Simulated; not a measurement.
# AlAg2B (built on the sites of a database entry of AlAg): phonon inputs changed

Aim: a phonon run on AlAg2B (built on the sites of a database entry of AlAg) at the usual settings, then tests of other inputs against it.

Program: an electronic-structure code. Level of theory: DFT RPBE, scalar-relativistic, plane waves, PAW. Results are calculated unless marked as measured.

The structure was built from a prototype and need not be the compound's stable phase.

## (1) Starting point

The structure is trigonal, space group R3m (No. 160). The conventional cell has a = 3.005 Å, b = 3.005 Å, c = 23.387 Å, α = 90.00°, β = 90.00°, γ = 120.00°. B has 3 Al at 2.27 Å and 3 Ag at 2.36 Å nearest. Al has 3 B at 2.27 Å and 3 Ag at 2.82 Å nearest. Nearest to Ag lie 3 Al at 2.82 Å and 9 Ag at 3.00 to 3.04 Å. Nearest to Ag lie 3 B at 2.36 Å and 9 Ag at 3.00 to 3.04 Å. Farther neighbours are not listed.

## (2) Modes at Γ

The cell comes from relaxations at this level that are not shown. The zone centre is the only wavevector solved here; it holds the modes that light can see, as far as symmetry allows. No field response is asked, since the mesh shows no gap.

File input.yaml:

```yaml
crystal:
  lattice:
    - [1.5022712914, 0.8673382356, 7.7957203538]
    - [-1.5022712914, 0.8673382356, 7.7957203538]
    - [0.0, -1.7346719679, 7.7957208549]
  atoms:
    - { symbol: B, position: [0.3713642508, 0.3713642508, 0.3713642508] }
    - { symbol: Al, position: [0.642082516, 0.642082516, 0.642082516] }
    - { symbol: Ag, position: [0.8801074888, 0.8801074888, 0.8801074888] }
    - { symbol: Ag, position: [0.1064457446, 0.1064457446, 0.1064457446] }
kpoints:
  mp_grid: { grid: [18, 18, 18] }
hamiltonian:
  xc: rpbe
scf:
  occupations: { method: methfessel_paxton, width: 0.2 }
output:
  eigenvalues: true
phonons:
  method: dfpt
```

Command:

```console
dft run input.yaml --threads 8 --pin off --max-ram 14336MiB --backend cpu --events-out ev --progress --plain --runs-dir out
```

Numbers of over 12 decimals in the logs are rounded to 6 here.

What it wrote:

```text
Engine: dft, aarch64-unknown-linux-gnu
Pseudopotentials: kind: paw
Pseudopotential: B, paw, valence charge 3, recommended cutoff 420 eV (normal), B.paw
Pseudopotential: Al, paw, valence charge 3, recommended cutoff 420 eV (normal), Al.paw
Pseudopotential: Ag, paw, valence charge 19, recommended cutoff 420 eV (normal), Ag.paw
Functional definition: RPBE
  parameter kappa = 0.804
  parameter beta = 0.066725
  exchange = rpbe_x(kappa = kappa, mu = beta*pi^2/3)
  correlation = pbe_c(beta = beta)
Crystal: 4 atoms, lattice volume = 60.946 Å³
Basis set: ecut = 420 eV, 1143 PW (Γ), exchange–correlation on 108×108×108 points (8 copies of the dense FFT grid, shifted against one another)
Bands: 27, of which v1, the nominal top of the filled ones, is band 22 counted from 1 (21 counted from 0)
Symmetry: 6 space group operations
k-points: 1550 of 5832 (irreducible under 2 space group operations, time reversal used)
Non-local potential: B, projectors of the file, l = 0: 2, l = 1: 2, l = 2: 1
Non-local potential: Al, projectors of the file, l = 0: 2, l = 1: 2, l = 2: 1
Non-local potential: Ag, projectors of the file, l = 0: 3, l = 1: 2, l = 2: 2, l = 3: 1
PAW form: soft (Blöchl's): semilocal exchange-correlation on the pseudo side does not see the compensation charge
PAW frozen core: B, regenerated for the run's functional, and the local potential with it (the file was generated under x = pbe(κ = 0.804, μ = 0.219515), c = pbe(β = 0.066725))
PAW frozen core: Al, regenerated for the run's functional, and the local potential with it (the file was generated under x = pbe(κ = 0.804, μ = 0.219515), c = pbe(β = 0.066725))
PAW frozen core: Ag, regenerated for the run's functional, and the local potential with it (the file was generated under x = pbe(κ = 0.804, μ = 0.219515), c = pbe(β = 0.066725))
PAW one-centre angular grid: B, 110 points (default); XC on 64 Gauss nodes
PAW one-centre angular grid: Al, 110 points (default); XC on 64 Gauss nodes
PAW one-centre angular grid: Ag, 590 points (default); XC on 64 Gauss nodes
Initial density: superposition of atomic densities (neutral atoms: chi_scale 0, normalization atom), corrected by the library's trained network
Initial wavefunctions: pseudopotential atomic-orbital guess
Functional: x = rpbe, c = pbe(β = 0.066725)
SCF iter   1: F=—  HF=-15892.787666 eV  |F-HF|=—  |Δ(HF+E_count)|=         —  Δρ=4.19e-3  dr2=2.84e-2  ethr=1.77e-3  ⟨swp⟩=4.8  Hψ=153419  notcnv=0
preconditioner: auto → Kerker (q_TF=auto, 2.584 Å⁻¹)  [metal: Δε(μ)=0.015 eV  Ē_g=8.527 eV  σ=0.200 eV  W_gap=0.06  n_scr=18 (ndim 8)  ℏωp=25.2 eV  f_vac=0.000  D(μ)=1.10/eV (n_scr^D=4)]
SCF iter   2: F=—  HF=-15892.786006 eV  |F-HF|=—  |Δ(HF+E_count)|=   1.66e-3  S|Δr|=    0.00e0  Δρ=2.06e-3  dr2=7.66e-3  ethr=6.46e-5  ⟨swp⟩=1.0  Hψ=54250  notcnv=0
SCF iter   3: F=—  HF=-15892.785375 eV  |F-HF|=—  |Δ(HF+E_count)|=   6.31e-4  S|Δr|=    0.00e0  Δρ=7.12e-4  dr2=1.01e-3  ethr=1.74e-5  ⟨swp⟩=1.1  Hψ=41502  notcnv=0
SCF iter   4: F=—  HF=-15892.785301 eV  |F-HF|=—  |Δ(HF+E_count)|=   7.40e-5  S|Δr|=    0.00e0  Δρ=2.77e-4  dr2=7.25e-5  ethr=2.30e-6  ⟨swp⟩=2.3  Hψ=57357  notcnv=0
SCF iter   5: F=—  HF=-15892.785295 eV  |F-HF|=—  |Δ(HF+E_count)|=   6.14e-6  S|Δr|=    0.00e0  Δρ=9.31e-5  dr2=1.24e-5  ethr=1.65e-7  ⟨swp⟩=2.3  Hψ=65970  notcnv=0
SCF iter   6: F=—  HF=-15892.785289 eV  |F-HF|=—  |Δ(HF+E_count)|=   5.53e-6  S|Δr|=    0.00e0  Δρ=4.70e-5  dr2=2.71e-6  ethr=2.82e-8  ⟨swp⟩=2.3  Hψ=64179  notcnv=0
SCF iter   7: F=—  HF=-15892.785280 eV  |F-HF|=—  |Δ(HF+E_count)|=   9.38e-6  S|Δr|=    0.00e0  Δρ=1.32e-5  dr2=1.23e-7  ethr=6.17e-9  ⟨swp⟩=2.5  Hψ=66138  notcnv=0
SCF iter   8: F=—  HF=-15892.785280 eV  |F-HF|=—  |Δ(HF+E_count)|=   4.46e-9  S|Δr|=    0.00e0  Δρ=3.94e-6  dr2=1.51e-8  ethr=2.79e-10  ⟨swp⟩=2.3  Hψ=64670  notcnv=0
SCF iter   9: F=—  HF=-15892.785280 eV  |F-HF|=—  |Δ(HF+E_count)|=  2.29e-10  S|Δr|=    0.00e0  Δρ=9.47e-7  dr2=8.80e-10  ethr=3.42e-11  ⟨swp⟩=2.4  Hψ=59180  notcnv=0
SCF iter  10: F=—  HF=-15892.785280 eV  |F-HF|=—  |Δ(HF+E_count)|=  4.18e-11  S|Δr|=    0.00e0  Δρ=3.22e-7  dr2=1.42e-10  ethr=2.00e-12  ⟨swp⟩=2.3  Hψ=61530  notcnv=0
SCF iter  11: F=—  HF=-15892.785280 eV  |F-HF|=—  |Δ(HF+E_count)|=  1.27e-11  S|Δr|=    0.00e0  Δρ=1.57e-7  dr2=1.74e-11  ethr=1.00e-12  ⟨swp⟩=1.0  Hψ=41342  notcnv=0
SCF iter  12: F=-15892.785280 eV  HF=-15892.785280 eV  |F-HF|=0.00e0  |Δ(HF+E_count)|=    0.00e0  S|Δr|=    0.00e0  Δρ=5.44e-8  dr2=3.24e-12  ethr=1.00e-12  ⟨swp⟩=6.4  Hψ=172298  notcnv=0
SCF 1 converged in 12 iterations: F = -15892.785280 eV  dr2 = 3.24e-12
  greatest PAW one-centre occupation: 1.000 electrons in one spin orbital (limit 2), on the Ag atom at site 3 (counted from 0), in its partial waves of l = 0
DFPT response loops at Γ: preconditioner auto → Kerker (q_TF=auto, 2.584 Å⁻¹) (partly filled bands, converged f_vac=0.000); β = 1.00, the filter's whole step (`scf.mixing.beta` (0.50) is not read by the response loops under this deck's `scf.mixing.preconditioner`; to damp them name `kerker` or `kerker_dos`, under which they read `scf.mixing.beta`, and type it under 1.00, their step now; both keys bind the ground state too); Broyden in place of MSR1
SCF converged after 12 iterations
Stability not checked: this state was not tested for a lower state beside it, because cold or Methfessel-Paxton smearing, or corrected tetrahedra, fill the levels in a way that the test cannot read (fill_not_monotonic; see scf.lower_state_search)
Free energy (F): -15892.785280 eV
Harris-Foulkes:  -15892.785280 eV  (|F-HF|=0.00e0)
Internal energy: -15892.787929 eV  (E = F + TS)
E sigma→0 (E₀):  -15892.785942 eV
Entropy (-TS):   0.002649 eV (0.662 meV/atom)
Fermi energy:    13.042529 eV
--- Per-component energies (eV) ---
  E_band       = -597.454496
  E_kinetic    = 1117.164744
  E_local      = -7081.902818  (includes V_loc(G=0)·N_el)
  E_nonlocal   = 178.978051
  E_hartree    = 3273.562433
  E_xc         = -440.335932
  E_vxc        = -534.209951  (∫ρ·V_xc dr)
  E_paw        = -8367.456387  (= ΣΔE_a)
  E_vpaw       = -824.610024  (= ΣTr[D̂ρ^β])
  E_aug_tail   = 0.000641  (compensation charges beyond the density's cutoff)
  E_ewald      = -4572.549556
  E_core_change = -0.249105  (= ΣΔE_core)
  E_smearing   = 0.002649  (= −TS)
  E_closure    = 0.000000  (closes the sum)
  Σ components = -15892.785280   (vs F -15892.785280, Δ=0.00e0)
--- Band table (eV; the first three rows and the last of 1550) ---
  k-point 0: bands = [... 18 lower, 8.7206, 9.0594, 9.0594, 12.5081, 16.2956, 16.9580, 16.9580, 22.7428, ... 1 higher]
  k-point 1: bands = [... 18 lower, 8.7098, 9.0385, 9.0587, 12.6296, 16.3357, 16.6940, 16.8714, 22.5601, ... 1 higher]
  k-point 2: bands = [... 18 lower, 8.6885, 9.0286, 9.0556, 12.9487, 15.9915, 16.4650, 16.6385, 21.7088, ... 1 higher]
  k-point 1549: bands = [... 18 lower, 9.0649, 9.0649, 9.6302, 10.1516, 16.9535, 16.9535, 18.8215, 20.7090, ... 1 higher]
--- Phonons (Γ-DFPT): 8 representative perturbations + reference, on 1550 of 5832 k-points (Σ response iterations 28) ---
  k mesh reduced under 2 symmetry operations, with k and −k counted as one. Each operation leaves every solved perturbation unchanged. A smaller set is not used because it would not reduce the number of displacements times k-points to solve
  ASR residual: 1.106e-4 → 0.000e0 eV/Å²; symmetrization residual: 4.389e-4 eV/Å²
  ASR residual per site (eV/Å²): 1.07e-5 1.11e-4 2.61e-5 9.61e-6
  Γ frequencies (cm⁻¹): 0.00 0.00 0.00 61.82 61.82 113.40 113.40 123.11 225.65 340.06 340.06 481.43
  non-analytic LO–TO correction: not included (Born effective charges unavailable; polar crystals: no LO–TO splitting at Γ)
```

Elapsed: 14 min, on 8 threads of Arm Neoverse V2, shared host; peak memory 6.5 GiB; 1.8 h of CPU time.

Reading the cycles: dr2 is the Hartree energy of the density residual (eV), the measure of convergence; HF is the Harris–Foulkes estimate of the energy, which meets the free energy F at convergence.

This step gave:

| Property | Result |
| --- | --- |
| volume per atom | 15.24 Å³ |
| gap on the k-mesh | 0 eV |
| sum-rule residual before enforcement | 1.11e-4 eV/Å² |
| point group | 3m |
| highest optical mode at the zone centre (no LO-TO term) | 481.4 cm⁻¹ |
| lowest optical zone-centre mode | 61.82 cm⁻¹ |

Patterns of degenerate modes are one choice out of their space. Modes at Γ, with each element's share of the kinetic energy:

```tsv
mode	frequency (cm⁻¹)	symmetry	B %	Al %	Ag %
1	0.0	acoustic	4	11	85
2	0.0	acoustic	4	11	85
3	0.0	acoustic	4	11	85
4	61.8	E	2	1	98
5	61.8	E	2	1	98
6	113.4	E	9	75	16
7	113.4	E	9	75	16
8	123.1	A1	0	0	100
9	225.7	A1	12	74	14
10	340.1	E	85	14	1
11	340.1	E	85	14	1
12	481.4	A1	83	16	1
```

Displacements in mode 4 (61.8 cm⁻¹), the largest set to 1:
```
B1  -0.02 -0.53  0.00
Al2 -0.01 -0.25  0.00
Ag3  0.03  1.00  0.00
Ag4 -0.03 -0.88  0.00
```

Displacements in mode 8 (123.1 cm⁻¹), the largest set to 1:
```
B1   0.00  0.00 -0.30
Al2  0.00  0.00  0.04
Ag3  0.00  0.00  1.00
Ag4  0.00  0.00 -0.98
```

Before it was imposed, the acoustic sum rule was missed by 1.1e-4 eV/Å². Small misses are needed for a sound result but don't prove that mesh and cutoff are converged. The lowest optical mode is real, 61.8 cm⁻¹.

## (3) Test: a smaller cell

The change under test: a smaller cell. A smaller cell should stiffen most modes. Against the base run the input also has a 2×2×2 q mesh and a cap on SCF iterations.

File input.yaml:

```yaml
crystal:
  lattice:
    - [1.4271577268, 0.8239713238, 7.4059343362]
    - [-1.4271577268, 0.8239713238, 7.4059343362]
    - [0.0, -1.6479383695, 7.4059348121]
  atoms:
    - { symbol: B, position: [0.3713642508, 0.3713642508, 0.3713642508] }
    - { symbol: Al, position: [0.642082516, 0.642082516, 0.642082516] }
    - { symbol: Ag, position: [0.8801074888, 0.8801074888, 0.8801074888] }
    - { symbol: Ag, position: [0.1064457446, 0.1064457446, 0.1064457446] }
kpoints:
  mp_grid: { grid: [18, 18, 18] }
hamiltonian:
  xc: rpbe
scf:
  occupations: { method: methfessel_paxton, width: 0.2 }
  max_iter: 70
output:
  eigenvalues: true
phonons:
  method: dfpt
  qmesh: [2, 2, 2]
  temperatures: { t_max: 1000, t_step: 50 }
  qpath:
    path:
      - [[0.0, 0.0, 0.0], [-0.5, -0.5, -0.5], [-0.5, -0.1749189, -0.8250811]]
      - [[-0.1749189, 0.1749189, -0.5], [0.0, 0.0, -0.5], [0.0, 0.0, 0.0], [0.0, 0.33745945, -0.33745945]]
      - [[-0.33745945, 0.0, -0.66254055], [-0.5, 0.0, -0.5], [0.0, 0.0, 0.0]]
    npoints: 10
```

What it wrote:

```text
Warning: phonons: the dynamical matrix that this run interpolates holds no multipole term above the dipole-dipole one, and a site of this crystal is no centre of inversion, so its interpolated transverse optical and acoustic branches and sound speeds can stay off near Gamma, and the density of states and the thermodynamics with them. What a run solves at a wave vector of phonons.qpoints, Gamma apart, where the deck admits one, is free of this, and under fd what a larger phonons.supercell samples
Engine: dft, aarch64-unknown-linux-gnu
Pseudopotentials: kind: paw
Pseudopotential: B, paw, valence charge 3, recommended cutoff 420 eV (normal), B.paw
Pseudopotential: Al, paw, valence charge 3, recommended cutoff 420 eV (normal), Al.paw
Pseudopotential: Ag, paw, valence charge 19, recommended cutoff 420 eV (normal), Ag.paw
Functional definition: RPBE
  parameter kappa = 0.804
  parameter beta = 0.066725
  exchange = rpbe_x(kappa = kappa, mu = beta*pi^2/3)
  correlation = pbe_c(beta = beta)
Crystal: 4 atoms, lattice volume = 52.253 Å³
Basis set: ecut = 420 eV, 1027 PW (Γ), exchange–correlation on 108×108×108 points (8 copies of the dense FFT grid, shifted against one another)
Bands: 27, of which v1, the nominal top of the filled ones, is band 22 counted from 1 (21 counted from 0)
Symmetry: 6 space group operations
k-points: 580 of 5832 (time reversal used)
Non-local potential: B, projectors of the file, l = 0: 2, l = 1: 2, l = 2: 1
Non-local potential: Al, projectors of the file, l = 0: 2, l = 1: 2, l = 2: 1
Non-local potential: Ag, projectors of the file, l = 0: 3, l = 1: 2, l = 2: 2, l = 3: 1
PAW form: soft (Blöchl's): semilocal exchange-correlation on the pseudo side does not see the compensation charge
PAW frozen core: B, regenerated for the run's functional, and the local potential with it (the file was generated under x = pbe(κ = 0.804, μ = 0.219515), c = pbe(β = 0.066725))
PAW frozen core: Al, regenerated for the run's functional, and the local potential with it (the file was generated under x = pbe(κ = 0.804, μ = 0.219515), c = pbe(β = 0.066725))
PAW frozen core: Ag, regenerated for the run's functional, and the local potential with it (the file was generated under x = pbe(κ = 0.804, μ = 0.219515), c = pbe(β = 0.066725))
PAW one-centre angular grid: B, 110 points (default); XC on 64 Gauss nodes
PAW one-centre angular grid: Al, 110 points (default); XC on 64 Gauss nodes
PAW one-centre angular grid: Ag, 590 points (default); XC on 64 Gauss nodes
Initial density: superposition of atomic densities (neutral atoms: chi_scale 0, normalization atom), corrected by the library's trained network
Initial wavefunctions: pseudopotential atomic-orbital guess
Functional: x = rpbe, c = pbe(β = 0.066725)
SCF iter   1: F=—  HF=-15892.299616 eV  |F-HF|=—  |Δ(HF+E_count)|=         —  Δρ=5.64e-3  dr2=4.66e-2  ethr=1.77e-3  ⟨swp⟩=4.9  Hψ=58203  notcnv=0
preconditioner: auto → Kerker (q_TF=auto, 2.651 Å⁻¹)  [metal: Δε(μ)=0.008 eV  Ē_g=9.576 eV  σ=0.200 eV  W_gap=0.03  n_scr=18 (ndim 8)  ℏωp=27.2 eV  f_vac=0.000  D(μ)=0.97/eV (n_scr^D=4)]
SCF iter   2: F=—  HF=-15892.296083 eV  |F-HF|=—  |Δ(HF+E_count)|=   3.53e-3  S|Δr|=    0.00e0  Δρ=2.83e-3  dr2=1.39e-2  ethr=1.06e-4  ⟨swp⟩=1.0  Hψ=20300  notcnv=0
SCF iter   3: F=—  HF=-15892.294637 eV  |F-HF|=—  |Δ(HF+E_count)|=   1.45e-3  S|Δr|=    0.00e0  Δρ=9.62e-4  dr2=1.92e-3  ethr=3.15e-5  ⟨swp⟩=1.0  Hψ=15428  notcnv=0
SCF iter   4: F=—  HF=-15892.294431 eV  |F-HF|=—  |Δ(HF+E_count)|=   2.06e-4  S|Δr|=    0.00e0  Δρ=3.83e-4  dr2=1.21e-4  ethr=4.35e-6  ⟨swp⟩=1.7  Hψ=16897  notcnv=0
SCF iter   5: F=—  HF=-15892.294412 eV  |F-HF|=—  |Δ(HF+E_count)|=   1.90e-5  S|Δr|=    0.00e0  Δρ=1.19e-4  dr2=1.49e-5  ethr=2.75e-7  ⟨swp⟩=3.0  Hψ=27119  notcnv=0
SCF iter   6: F=—  HF=-15892.294410 eV  |F-HF|=—  |Δ(HF+E_count)|=   1.65e-6  S|Δr|=    0.00e0  Δρ=5.94e-5  dr2=3.39e-6  ethr=3.38e-8  ⟨swp⟩=2.4  Hψ=25268  notcnv=0
SCF iter   7: F=—  HF=-15892.294384 eV  |F-HF|=—  |Δ(HF+E_count)|=   2.56e-5  S|Δr|=    0.00e0  Δρ=1.32e-5  dr2=1.07e-7  ethr=7.70e-9  ⟨swp⟩=2.6  Hψ=24951  notcnv=0
SCF iter   8: F=—  HF=-15892.294384 eV  |F-HF|=—  |Δ(HF+E_count)|=  4.00e-10  S|Δr|=    0.00e0  Δρ=3.42e-6  dr2=1.19e-8  ethr=2.44e-10  ⟨swp⟩=2.2  Hψ=23749  notcnv=0
SCF iter   9: F=—  HF=-15892.294384 eV  |F-HF|=—  |Δ(HF+E_count)|=   1.65e-9  S|Δr|=    0.00e0  Δρ=9.89e-7  dr2=1.02e-9  ethr=2.70e-11  ⟨swp⟩=2.6  Hψ=23622  notcnv=0
SCF iter  10: F=—  HF=-15892.294384 eV  |F-HF|=—  |Δ(HF+E_count)|=  1.40e-10  S|Δr|=    0.00e0  Δρ=2.42e-7  dr2=1.34e-10  ethr=2.33e-12  ⟨swp⟩=1.4  Hψ=15788  notcnv=0
SCF iter  11: F=—  HF=-15892.294384 eV  |F-HF|=—  |Δ(HF+E_count)|=  1.46e-11  S|Δr|=    0.00e0  Δρ=1.02e-7  dr2=1.02e-11  ethr=1.00e-12  ⟨swp⟩=1.0  Hψ=15407  notcnv=0
SCF iter  12: F=-15892.294384 eV  HF=-15892.294384 eV  |F-HF|=7.28e-12  |Δ(HF+E_count)|=  5.46e-12  S|Δr|=    0.00e0  Δρ=4.62e-8  dr2=1.42e-12  ethr=1.00e-12  ⟨swp⟩=6.7  Hψ=60217  notcnv=0
SCF 1 converged in 12 iterations: F = -15892.294384 eV  dr2 = 1.42e-12
[...]
eigensolver tolerance schedule: the retry pair's looser diagonalisation over-reported the residual by 436022.95 of it (diagonalisation noise at an unbounded share of the residual, at the tolerance the schedule requests for it); recorded, not acted on — ethr = c·dr2/N_el stays at c = 1.0e-1
[...]
SCF 2 converged in 3 iterations: F = -15892.294384 eV  dr2 = 1.73e-12
phonons: the bands overlap, so this run is a metal and interpolates without the dipole-dipole term. If the crystal is really an insulator or semiconductor, its LO-TO splitting is missing
NSCF: frozen V_eff on 580 k-points
NSCF: frozen V_eff on 1550 k-points
DFPT response loops at q = (0, 0, 0) (fractional): preconditioner auto → Kerker (q_TF=auto, 2.651 Å⁻¹) (partly filled bands, converged f_vac=0.000); β = 1.00, the filter's whole step (`scf.mixing.beta` (0.50) is not read by the response loops under this deck's `scf.mixing.preconditioner`; to damp them name `kerker` or `kerker_dos`, under which they read `scf.mixing.beta`, and type it under 1.00, their step now; both keys bind the ground state too); Broyden in place of MSR1
NSCF: frozen V_eff on 3100 k-points
DFPT response loops at q = (0, 0, -0.5) (fractional): mixed as the last ones told, above
```

Wall time 14 min (8 threads); peak memory 5.4 GiB.

The run was cut off at the time limit after its SCF cycle had converged; no result of it is taken.

The program's message: “Warning: render”

The fault put into the input: a cell 5 % too short on each side.

[end of part 1 of 2]

[Logs are printed without paths, hosts, clocks, repeated set-up lines and the standing remarks that a program may print on its own settings, such as how far it seeks lower states.]

[Hosts, paths, dates, database ids (printed as entryN), source tags and the programs' standing remarks are cut or masked in the printed files.]
